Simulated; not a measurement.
# Sn on Ti(0001), hcp start, 2x2 cell: photoemission fingerprints, part 6 of 6

Wanted: core-level shifts and unfolded surface bands for Sn on Ti(0001), hcp start, 2x2 cell. Spin–orbit coupling is left out of the bands throughout.

DFT, PBE, plane-wave PAW, default files, scalar-relativistic (the session's first sound run).

So far, work function, upper face (eV): step 2 (the clean face) 4.41; step 3 (relaxing the atoms) 4.64; step 4 (layer-resolved bands, DOS and potential) 4.64; step 6 (before relaxation) 4.60.

## 7. Other settings: basis.ecutwfc = "800 eV" and hamiltonian.xc = "revpbe"

This step: DFT, revpbe, plane-wave PAW, default files, scalar-relativistic; changed: basis.ecutwfc = "800 eV", hamiltonian.xc = "revpbe".

Some settings are changed to see whether the read-outs move.

input.yaml

```yaml
crystal:
  lattice:
    - [5.88, 0.0, 0.0]
    - [2.94, 5.0922293743, 0.0]
    - [0.0, 0.0, 23.725]
  atoms:
    - { symbol: Sn, position: [0.3333195955, 0.3333308355, 0.7034415682] }
    - { symbol: Ti, position: [8.816e-07, 4.75e-08, 0.6159163556] }
    - { symbol: Ti, position: [0.493887003, 0.0122363621, 0.6062605617] }
    - { symbol: Ti, position: [0.0122369662, 0.4938846683, 0.6062619469] }
    - { symbol: Ti, position: [0.4938863124, 0.4938822361, 0.606259698] }
    - { symbol: Ti, position: [0.836828981, 0.3263506654, 0.5166639747] }
    - { symbol: Ti, position: [0.3333418358, 0.3333327186, 0.5107234679] }
    - { symbol: Ti, position: [0.8368303225, 0.8368250288, 0.5166636566] }
    - { symbol: Ti, position: [0.3263531704, 0.8368250835, 0.5166642093] }
    - { symbol: Ti, position: [0.0, 0.0, 0.414120126] }
    - { symbol: Ti, position: [0.5, 0.0, 0.414120126] }
    - { symbol: Ti, position: [0.0, 0.5, 0.414120126] }
    - { symbol: Ti, position: [0.5, 0.5, 0.414120126] }
    - { symbol: Ti, position: [0.833333333, 0.333333333, 0.316122234] }
    - { symbol: Ti, position: [0.333333333, 0.333333333, 0.316122234] }
    - { symbol: Ti, position: [0.833333333, 0.833333333, 0.316122234] }
    - { symbol: Ti, position: [0.333333333, 0.833333333, 0.316122234] }
kpoints:
  mp_grid: { grid: [6, 6, 1] }
scf:
  occupations: { method: fermi_dirac, width: 0.05 }
  n_extra_bands: 20
hamiltonian:
  xc: revpbe
  pseudopotentials: { kind: paw }
output:
  forces: true
  write_potential: true
  volumetric_format: []
  dos:
    projected:
      site_lists:
        adsorbate: [0]
        layer_1: [1, 2, 3, 4]
        layer_2: [5, 6, 7, 8]
        layer_3: [9, 10, 11, 12]
        other_layers: [13, 14, 15, 16]
    de: 0.05
    e_range: [-30, 12]
    method: { smearing: { sigma: 0.15, scheme: gaussian } }
efield:
  axis: 3
  dipole_correction: true
basis:
  ecutwfc: "800 eV"
```

Command:

```bash
> dft run input.yaml --threads 8 --pin off --max-ram 20480MiB --backend cpu --events-out ev --progress --plain --runs-dir out
```

Numbers of over 12 decimals in the logs are rounded to 6 here.

The log of the run:

```text
[...]
Crystal: 17 atoms, lattice volume = 710.381 Å³
Basis set: ecut = 800 eV, 36571 PW (Γ), exchange–correlation on 120×120×450 points (8 copies of the dense FFT grid, shifted against one another)
Bands: 123, of which v1, the nominal top of the filled ones, is band 103 counted from 1 (102 counted from 0)
Symmetry: 2 space group operations
[...]
k-points: 13 of 36 (time reversal used)
[...]
SCF iter   1: F=—  HF=-46068.980134 eV  |F-HF|=—  |Δ(HF+E_count)|=         —  Δρ=8.02e-3  dr2=5.44e0  ethr=1.77e-3  p=-0.070 e·Å  D=-1.78e-2 V/Å  ΔV_dip=0.42 eV  dr2_dipole=1.81e0  V_vac-E_F(+/−)=4.52/4.10 eV  ⟨swp⟩=10.6  Hψ=7476  notcnv=0
[...]
SCF iter   9: F=-46068.925270 eV  HF=-46068.925270 eV  |F-HF|=4.37e-8  |Δ(HF+E_count)|=   1.50e-7  Δρ=2.33e-6  dr2=8.31e-8  ethr=4.85e-11  p=-0.034 e·Å  D=-8.63e-3 V/Å  ΔV_dip=0.20 eV  dr2_dipole=1.24e-9  V_vac-E_F(+/−)=4.56/4.35 eV  ⟨swp⟩=19.7  Hψ=13381  notcnv=0
[...]
SCF 1 converged in 9 iterations: F = -46068.925270 eV  dr2 = 8.31e-8
[...]
SCF converged after 9 iterations
Free energy (F): -46068.925270 eV
[...]
Internal energy: -46068.695000 eV  (E = F + TS)
E sigma→0 (E₀):  -46068.810135 eV
Entropy (-TS):   -0.230270 eV (-13.545 meV/atom)
Fermi energy:    3.239694 eV
Dipole field:    D = -0.008605 V/Å  (p = -0.033780 e·Å, saw-weighted, corrected)
Work function:   Φ+ = 4.5553 eV   Φ− = 4.3510 eV
[...]
--- Forces (eV/Å), atoms counted from 1 ---
  atom   1  Sn     0.00018167     0.00010489     0.19387814
  atom   2  Ti     0.00009235     0.00005332     0.09869078
  atom   3  Ti    -0.00007437    -0.02878601     0.05482854
  atom   4  Ti    -0.02496660     0.01432860     0.05482854
  atom   5  Ti     0.02478072     0.01430715     0.05551680
  atom   6  Ti     0.00009780     0.00092888    -0.00161167
  atom   7  Ti    -0.00015398    -0.00008890    -0.00556519
  atom   8  Ti    -0.00086807    -0.00050118    -0.00151652
  atom   9  Ti     0.00085334    -0.00037975    -0.00161167
  atom  10  Ti     0.00000473     0.00000273    -0.31654591
  atom  11  Ti     0.00000290    -0.11620215    -0.64433076
  atom  12  Ti    -0.10063256     0.05810359    -0.64433076
  atom  13  Ti     0.10066876     0.05812113    -0.64437689
  atom  14  Ti     0.00001150     0.03060222     0.45977823
  atom  15  Ti    -0.00000550    -0.00000317     0.42294186
  atom  16  Ti    -0.02649970    -0.01529961     0.45977390
  atom  17  Ti     0.02650805    -0.01529114     0.45977823
  max |Σ_I F_I| component: 1.26e-4 eV/Å
--- Band table (eV; the first three rows and the last of 13) ---
  k-point 0: bands = [... 99 lower, 3.4628, 3.4883, 3.4883, 3.5580, 3.6825, 3.8751, 3.8751, 3.9124, ... 16 higher]
  k-point 1: bands = [... 99 lower, 3.3176, 3.4204, 3.4271, 3.4523, 3.5567, 3.6655, 3.7073, 3.7942, ... 16 higher]
  k-point 2: bands = [... 99 lower, 3.0195, 3.1881, 3.2296, 3.2390, 3.2758, 3.3675, 3.4381, 3.4744, ... 16 higher]
  k-point 12: bands = [... 99 lower, 2.7546, 2.9274, 2.9344, 3.0329, 3.1362, 3.1920, 3.2551, 3.3275, ... 16 higher]
```

Run time: 83 s. Hardware: 8 threads of Arm Neoverse V1, shared host; peak memory 8.3 GiB.

This step gave:

```
free energy                                    : -46068.9253 eV
energy at zero smearing                        : -46068.8101 eV
smearing term TS                               : 0.2303 eV
Fermi energy                                   : 3.240 eV
symmetry operations                            : 2
share of occupied states in no projected shell : 0.0285 of the occupied states in the window
DOS at the Fermi level                         : 27.42 states/eV/cell
work function, upper face                      : 4.556 eV
work function, lower face                      : 4.351 eV
```

The DOS has structure finer than the step of the table below, so its rows give means over 1 eV, whole bins alone (the curve runs from -22.8 to 0.675 eV). Peaks (eV: height): total -20.8: 33.3, -6.6: 5.72, -0.8: 30.8; Ti 3d -0.8: 26.2; Ti 4s -4.5: 3.20, -3.6: 4.41, -2.9: 6.48, -2.4: 5.27; Ti 4p* -0.7: 1.65, 0.2: 2.26; Sn 5p -1.1: 1.58, -0.3: 2.03.

* holds the states left over by the projection beside any projected weight of its own. Table of DOS by E, zero at the Fermi level; means over each step; values in states/eV/cell:

| E (eV) | total | Ti 3d | Ti 4s | Ti 4p* | Sn 5p | Sn 5s | Sn 4d |
| --- | --- | --- | --- | --- | --- | --- | --- |
| -22 | 0 | 0 | 0 | 0 | 0 | 0 | 0 |
| -21 | 9.91 | 0.00614 | 0.00292 | 0.00117 | 2.9e-5 | 0 | 9.90 |
| -20 | 0.0925 | 7.4e-5 | 3.1e-5 | 1.5e-5 | 0 | 0 | 0.0924 |
| -19 | 0 | 0 | 0 | 0 | 0 | 0 | 0 |
| -18 | 0 | 0 | 0 | 0 | 0 | 0 | 0 |
| -17 | 0 | 0 | 0 | 0 | 0 | 0 | 0 |
| -16 | 0 | 0 | 0 | 0 | 0 | 0 | 0 |
| -15 | 0 | 0 | 0 | 0 | 0 | 0 | 0 |
| -14 | 0 | 0 | 0 | 0 | 0 | 0 | 0 |
| -13 | 0 | 0 | 0 | 0 | 0 | 0 | 0 |
| -12 | 0 | 0 | 0 | 0 | 0 | 0 | 0 |
| -11 | 0 | 0 | 0 | 0 | 0 | 0 | 0 |
| -10 | 0 | 0 | 0 | 0 | 0 | 0 | 0 |
| -9 | 0 | 0 | 0 | 0 | 0 | 0 | 0 |
| -8 | 0 | 0 | 0 | 0 | 0 | 0 | 0 |
| -7 | 1.79 | 0.102 | 0.394 | 0.0148 | 0.0207 | 1.26 | 2.5e-4 |
| -6 | 0.413 | 0.0148 | 0.229 | 0.00451 | 0.00238 | 0.162 | 0 |
| -5 | 1.37 | 0.0361 | 1.26 | 0.0287 | 0.00150 | 0.0464 | 0 |
| -4 | 3.16 | 0.291 | 2.68 | 0.0911 | 0.0187 | 0.0716 | 1.7e-4 |
| -3 | 6.37 | 2.26 | 3.75 | 0.181 | 0.101 | 0.0760 | 4.6e-4 |
| -2 | 17.7 | 13.0 | 3.76 | 0.478 | 0.426 | 0.0661 | 0.00145 |
| -1 | 25.1 | 21.2 | 1.36 | 1.14 | 1.29 | 0.0867 | 0.00187 |
| 0 | 27.9 | 23.7 | 1.49 | 1.81 | 0.871 | 0.0446 | 8.4e-4 |

Side by side:

| quantity | this run | base run | difference |
| --- | --- | --- | --- |
| work function, upper face (eV) | 4.5557 | 4.6399 | -0.0842 |
| work function, lower face (eV) | 4.3506 | 4.4491 | -0.0985 |
| DOS at the Fermi level (states/eV/cell) | 27.421 | 27.417 | 0.00410 |

The two runs differ clearly in the work function, lower face: 4.35 eV against 4.45 eV.

The work function move by 0.10 eV at most against the base run.

## 8. What came out

* work function: 4.64 eV (other face 4.45 eV)
* change from the clean face: +0.23 eV
* Ti 3d centre of the filled part above −10 eV, from the plotted curve, layer 1: -1.24 eV
* Ti 3d centre of the filled part above −10 eV, from the plotted curve, layer 3: -1.28 eV
* Ti core shifts among the listed atoms, from the last listed one: -0.06 to +0.23 eV

The Fermi level of Sn on Ti(0001), hcp start, 2x2 cell lies 4.64 eV (other face 4.45 eV) below the vacuum, a change of +0.23 eV from the clean face. The sign fits the charge transfer: Sn is more electronegative than the metal and draws charge outwards, a dipole that raises the barrier. Only the strongest levels a point were stored, too few to count surface states. After relaxation Sn1 stands 2.25 Å above the top layer, bonded to 3 Ti atoms at 2.83 Å. The bare lower face differs from the lower face of the clean 1×1 slab by 0.04 eV, a measure of the error from mesh and slab. Core shifts: Ti -0.06 to +0.23 eV. Among the sites run, the most bound Ti 2p level is that of Ti2 (layer 1), bonded to 9 Ti; the least bound, 0.29 eV shallower, that of Ti5 (layer 1), bonded to 9 Ti and 1 Sn. At 21.2 eV the valence spectrum has its highest listed peaks within 10.8 eV at 0.4 eV (Ti 3d) and 0.8 eV (Ti 3d). At 1486.7 eV the valence spectrum has its highest listed peaks within 13 eV at 0.3 eV (Ti 3d), 0.8 eV (Ti 3d), 2.0 eV (Ti 3d) and 6.7 eV (Sn 5s), and the deeper Sn 4d line at 20.8 eV is higher still (without the spin–orbit splitting that a measurement shows). The shell named is the one with most of the intensity, cross sections included, not always the one with most states there. In the main run, from 1486.7 eV towards hard X-rays the Ti 4s share grows by 13 points, as its cross section falls more slowly with photon energy than those of the shells it gains on. With the starting positions, the work function moves from 4.64 to 4.60 eV. Semilocal functionals put filled localised shells such as Sn 4d too near the top of the filled states. Spin–orbit coupling is left out, which matters for the heavy atoms here. The slab's own atoms span 7.1 Å, so bulk bands appear as a few quantum-well levels, and states of the two faces can mix. The program warns of density or levels in the vacuum in some of these runs, so vacuum levels and energy differences can be a little off.

[Logs are printed without paths, hosts, clocks, repeated set-up lines and the standing remarks that a program may print on its own settings, such as how far it seeks lower states.]

[Hosts, paths, dates, database ids (printed as entryN), source tags and the programs' standing remarks are cut or masked in the printed files.]

[Maps of the electrostatic potential energy from the program leave out the sawtooth potential of an applied field or a dipole correction, so their vacuum need not be flat; work functions include it.]
